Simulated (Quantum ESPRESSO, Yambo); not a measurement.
# A GW chain in Yambo: WS2 (2H monolayer), part 2 of 3

Aim: the G0W0 gap of WS2 (2H monolayer) on PBE, step by step.

Quantum ESPRESSO 7.5 and Yambo 5.3.0; PBE and many-body steps on it, plane waves. Known limits of the many-body steps: not at the basis limit; no spin-orbit coupling.

So far. Step 2 (Ground state): The gap is direct, at (0.333, 0.333, 0.000). Step 3 (Bands along the symmetry lines): The gap is 1.811 eV, as in the run before at this level.

### 4. Empty states on the mesh, 6×6×1 mesh, 79 bands

Level of this step: DFT, PBE, plane waves, norm-conserving pseudopotentials (Quantum ESPRESSO).

The sums over transitions need many empty states on a uniform mesh; this step solves for them.

The input, pw.in:

```
&control
  calculation = 'nscf'
  prefix = 'x'
  outdir = 'o'
  pseudo_dir = 'pseudo'
/
&system
  ibrav = 0
  nat = 3
  ntyp = 2
  ecutwfc = 62.0
  nbnd = 79
  force_symmorphic = .true.
/
&electrons
  conv_thr = 1e-9
  electron_maxstep = 80
  diago_full_acc = .true.
  diago_thr_init = 5e-6
/
ATOMIC_SPECIES
  W 183.84 W.upf
  S 32.06 S.upf
CELL_PARAMETERS angstrom
  3.1869316500 0.0000000000 0.0000000000
  -1.5934658250 2.7599637690 0.0000000000
  0.0000000000 0.0000000000 16.0000000000
ATOMIC_POSITIONS crystal
  W 0.3333333333 0.6666666667 0.5000000000
  S 0.6666666667 0.3333333333 0.5982131500
  S 0.6666666667 0.3333333333 0.4017868500
K_POINTS automatic
  6 6 1 0 0 0
```

Command:

```bash
> OMP_NUM_THREADS=1 mpirun -n 4 pw.x -nk 4 -in pw.in > pw.out
```

Output:

```text
[banner, memory and clock lines left out]
Program PWSCF v.7.5 starts

     Atomic positions and unit cell read from directory:
     o/x.save/

     Message from routine setup:
     using ibrav=0 with symmetry is DISCOURAGED, use correct ibrav instead

     G-vector sticks info

     bravais-lattice index     =            0
     lattice parameter (alat)  =       6.0224  a.u.
     unit-cell volume          =     949.7137 (a.u.)^3
     number of atoms/cell      =            3
     number of atomic types    =            2
     number of electrons       =        26.00
     number of Kohn-Sham states=           79
     kinetic-energy cutoff     =      62.0000  Ry
     charge density cutoff     =     248.0000  Ry
     Exchange-correlation= PBE
                           (   1   4   3   4   0   0   0)

     celldm(1)=   6.022428  celldm(2)=   0.000000  celldm(3)=   0.000000
     celldm(4)=   0.000000  celldm(5)=   0.000000  celldm(6)=   0.000000

     crystal axes: (cart. coord. in units of alat)
               a(1) = (   1.000000   0.000000   0.000000 )
               a(2) = (  -0.500000   0.866025   0.000000 )
               a(3) = (   0.000000   0.000000   5.020503 )

     reciprocal axes: (cart. coord. in units 2 pi/alat)
               b(1) = (  1.000000  0.577350 -0.000000 )
               b(2) = (  0.000000  1.154701  0.000000 )
               b(3) = (  0.000000 -0.000000  0.199183 )
     Pseudo is Norm-conserving + core correction, Zval = 14.0
     Generated using ONCVPSP code by D. R. Hamann
     Using radial grid of 1396 points,  8 beta functions with:
     Pseudo is Norm-conserving + core correction, Zval =  6.0
     Generated using ONCVPSP code by D. R. Hamann
     Using radial grid of 1146 points,  6 beta functions with:
     W                14.00   183.84000     W ( 1.00)
     S                 6.00    32.06000     S ( 1.00)

     12 Sym. Ops. (no inversion) found

   Cartesian axes

     site n.     atom                  positions (alat units)
         1        W      tau(   1) = (  -0.0000000   0.5773503   2.5102515  )
         2        S      tau(   2) = (   0.5000000   0.2886751   3.0033309  )
         3        S      tau(   3) = (   0.5000000   0.2886751   2.0171721  )

     number of k points=     7
                       cart. coord. in units 2pi/alat
        k(    1) = (   0.0000000   0.0000000   0.0000000), wk =   0.0555556
        k(    2) = (   0.0000000   0.1924501   0.0000000), wk =   0.3333333
        k(    3) = (   0.0000000   0.3849002   0.0000000), wk =   0.3333333
        k(    4) = (   0.0000000  -0.5773503   0.0000000), wk =   0.1666667
        k(    5) = (   0.1666667   0.2886751   0.0000000), wk =   0.3333333
        k(    6) = (   0.1666667   0.4811252   0.0000000), wk =   0.6666667
        k(    7) = (   0.3333333   0.5773503   0.0000000), wk =   0.1111111

     Dense  grid:    62407 G-vectors     FFT dimensions: (  32,  32, 160)

     The potential is recalculated from file :
     o/x.save/charge-density

     Starting wfcs are   18 randomized atomic wfcs +   61 random wfcs

     Band Structure Calculation

     End of band structure calculation

          k = 0.0000 0.0000 0.0000 (  7833 PWs)   bands (ev):

   -73.4103 -37.6400 -37.4886 -37.4886 -14.0833 -12.4618  -5.6711  -2.1899
    -2.1899  -1.4559  -0.9676  -0.9676   0.6068   3.5180   3.5180   3.6644
     3.6644   5.5754   6.1880   6.2014   7.5642   9.2387   9.3798  10.9645
[...]
30.7891  30.7891  31.4966  31.4966  31.7812  32.3387  32.7465

          k = 0.0000 0.1925 0.0000 (  7875 PWs)   bands (ev):

[...]
31.8667  32.2454  32.4779  32.7636  32.9754  33.1332  33.1900

          k = 0.0000 0.3849 0.0000 (  7849 PWs)   bands (ev):

[...]
26.1369  26.8727  26.9562  27.3946  27.6444  28.2501  28.9000  29.1070
    29.1360  29.5863  30.2448  30.9120  31.0944  31.1392  32.2435  32.4466
    32.4602  33.7400  33.8348  34.3653  34.4178  34.4609  34.8932

          k = 0.0000-0.5774 0.0000 (  7782 PWs)   bands (ev):

     [... further k-points ...]

     highest occupied, lowest unoccupied level (ev):     0.6479    2.4591

     XML data file, pseudopotentials, collected wavefunctions
```

Wall time 10 s (4 MPI ranks of Arm Neoverse V2, shared host); peak memory 0.47 GiB; 41 s of CPU time.

Numbers from this step:

```yaml
gap: 1.811 eV
k_of_the_valence_top: 0.3333, 0.3333, 0
k_of_the_conduction_bottom: 0.3333, 0.3333, 0
least_direct_gap: 1.811 eV
k_points_computed: 7
lowest_point_of_the_top_converged_band_above_the_valence_top: 32.10 eV
```

On this mesh the gap is 1.811 eV.

### 5. Conversion and set-up

This step: Yambo 5.3.0; conversion and set-up on PBE, plane waves, norm-conserving pseudopotentials.

The states are converted to the many-body program's format and the q mesh is built.

Command:

```bash
> (cd o/x.save; p2y > p2y.log; mv SAVE ../..); yambo > setup.log
```

Output:

```text
 Yambo, version 5.3.0

 [02] CORE Variables Setup
 =========================

  [02.01] Unit cells
  ==================

  Cell kind             :  HCP
  Atoms in the cell     :  W  S
  number of W  atoms    :  1
  number of S  atoms    :  2

  List of atomic masses
  Mass of W     :  183.8400
  Mass of S     :  32.06000

  List of atomic coordinates    : [cc]
  W1       : -0.30112E-09   3.4771       15.118      order 1
  S1       :   3.01121   1.73853  18.08734  order 2
  S2       :   3.01121   1.73853  12.14827  order 3

  Alat factors          :   6.02243   5.21558  30.23562 [a.u.]
  Direct lattice volume :  949.7137 [a.u.]
  Direct lattice vectors:  A[ 1 ]  A[ 2 ]  A[ 3 ]
   A[ 1 ]:  1.000000  0.000000  0.000000  [iru]
   6.022428  0.000000  0.000000  [cc]
   A[ 2 ]: -0.500000  1.000000  0.000000  [iru]
  -3.011214  5.215576  0.000000  [cc]
   A[ 3 ]:  0.000000  0.000000  1.000000  [iru]
    0.00000   0.00000  30.23562  [cc]

  Recip. lattice volume :  0.261184 [a.u.]
  Recip. lattice vectors:  B[ 1 ]  B[ 2 ]  B[ 3 ]
   B[ 1 ]:  1.000000  0.500000  0.000000  [iku]
   1.043298  0.602348 -0.000000  [cc]
   B[ 2 ]:  0.000000  1.000000  0.000000  [iku]
   0.000000  1.204696  0.000000  [cc]
   B[ 3 ]:  0.000000  0.000000  1.000000  [iku]
   0.000000 -0.000000  0.207807  [cc]

  [02.02] Symmetries
  ==================

  Inversion symmetry    : yes
  Spatial inversion     : no
  Inversion index       :  13
  K-space Time-reversal : yes
  Magnetic symmetries   : no
  Time-reversal derived K-space symmetries:  13  24
  Group table correct   : yes
  Symmetries units      :  [cc]

   [S  1]:   1.0000       0.0000       0.0000     -0.19172E-16   1.0000       0.0000       0.0000       0.0000       1.0000
   [S  2]:  -1.0000       0.0000       0.0000      0.19172E-16   1.0000       0.0000       0.0000       0.0000      -1.0000
   [S  3]: -0.500000  0.866025  0.000000 -0.866025 -0.500000  0.000000  0.000000  0.000000  1.000000
[...]
[S  9]: -0.500000 -0.866025  0.000000  0.866025 -0.500000  0.000000  0.000000  0.000000 -1.000000
   [S 10]: -0.500000  0.866025  0.000000 -0.866025 -0.500000  0.000000  0.000000  0.000000 -1.000000
     [... 12 further rows ...]
   [S*23]: -0.500000 -0.866025 -0.000000 -0.866025  0.500000 -0.000000 -0.000000 -0.000000 -1.000000
   [S*24]: -0.500000  0.866025 -0.000000  0.866025  0.500000 -0.000000 -0.000000 -0.000000 -1.000000

  [02.03] Reciprocal space
  ========================

  nG shells         :  3087
  nG charge         :   62407
  nG WFs            :   9967
  nC WFs            :   7875
  G-vecs. in first 80 shells:  [ Number ]
    1   3   5   7   9  11  17  29  31
    43   55   57   69   81   83   95   97  109
   121  123  129  141  153  165  177  189  191
[...]
767   779   791   803   815   839   851   863
  ...
  Shell energy in first 80 shells:  [ mHa ]
[...]
K/Q-points units:
  rlu = crystal or reduced units; cc = cartesian coordinates; iku = interal k-units

  K [1]          [rlu]:  0.000000  0.000000  0.000000
         WF components:   7833
  K [2]          [rlu]:  0.000000  0.166667  0.000000
         WF components:   7875
  K [3]          [rlu]:  0.000000  0.333333  0.000000
         WF components:   7849
  K [4]          [rlu]:  0.000000 -0.500000  0.000000
         WF components:   7782
  K [5]          [rlu]:  0.166667  0.166667  0.000000
         WF components:   7857
  K [6]          [rlu]:  0.166667  0.333333  0.000000
         WF components:   7798
  K [7]          [rlu]:  0.333333  0.333333  0.000000
         WF components:   7764

  [02.05] Energies & Occupations
  ==============================

  [X] === General ===
  [X] Electronic Temperature                        :  0.000000  0.000000 [eV K]
  [X] Bosonic    Temperature                        :  0.000000  0.000000 [eV K]
  [X] Finite Temperature mode                       : no
  [X] El. density                                   :  0.18475E+24 [cm-3]
  [X] Fermi Level                                   :  0.647889 [eV]

  [X] === Gaps and Widths ===
  [X] Conduction Band Min                           :  1.811258 [eV]
  [X] Valence Band Max                              :  0.000000 [eV]
  [X] Filled Bands                                  :  13
  [X] Empty Bands                                   :   14   79
  [X] Direct Gap                                    :  1.811258 [eV]
  [X] Direct Gap localized at k                     :   7
  [X] Indirect Gap                                  :  1.811258 [eV]
  [X] Indirect Gap between kpts                     :   7   7
  [X] Last valence band width                       :  1.187906 [eV]
  [X] 1st conduction band width                     :  1.058886 [eV]

  E @ K [1]:  [eV]
  -74.05814 -38.28787 -38.13647 -38.13647 -14.73114 -13.10969  -6.31897  -2.83783
[...]
occ @ K [1]
[...]
E @ K [2]:  [eV]
[...]
occ @ K [2]
[...]
E @ K [3]:  [eV]
[...]
occ @ K [3]
[...]
E @ K [4]:  [eV]
[...]
occ @ K [4]
[...]
E @ K [5]:  [eV]
[...]
occ @ K [5]
[...]
E @ K [6]:  [eV]
[...]
occ @ K [6]
[...]
E @ K [7]:  [eV]
[...]
occ @ K [7]
[...]
0.000000  0.000000  0.000000  0.000000  0.000000  0.000000  0.000000  0.000000
   0.000000  0.000000  0.000000  0.000000  0.000000  0.000000  0.000000  0.000000

 [03] Transferred momenta grid and indexing
 ==========================================

 IBZ Q-points                                      :   7
 BZ  Q-points                                      :   36

 K/Q-points units:
 rlu = crystal or reduced units; cc = cartesian coordinates; iku = interal k-units

 Q [1]          [rlu]:  0.000000  0.000000  0.000000
 Q [2]          [rlu]: -0.36896E-17  0.16667       0.0000
 Q [3]          [rlu]: -0.73792E-17  0.33333       0.0000
 Q [4]          [rlu]:  0.11069E-16 -0.50000       0.0000
 Q [5]          [rlu]:  0.166667  0.166667  0.000000
 Q [6]          [rlu]:  0.166667  0.333333  0.000000
 Q [7]          [rlu]:  0.333333  0.333333  0.000000

  [03.01] X indexes
  =================

   [03.01.01] Sigma indexes
   ========================

 [06] Game Over & Game summary
```

(Continued in part 3 of 3.)

[Paths, hosts, dates, memory and timing lines, banners, echoed tables and standing remarks are left out of the program output.]

[Logs are printed without paths, hosts, clocks, repeated set-up lines and the standing remarks that a program may print on its own settings, such as how far it seeks lower states.]

[Runs of the session that timed out or met a known fault of the program may be left out.]

[Hosts, paths, dates, database ids (printed as entryN), source tags and the programs' standing remarks are cut or masked in the printed files.]
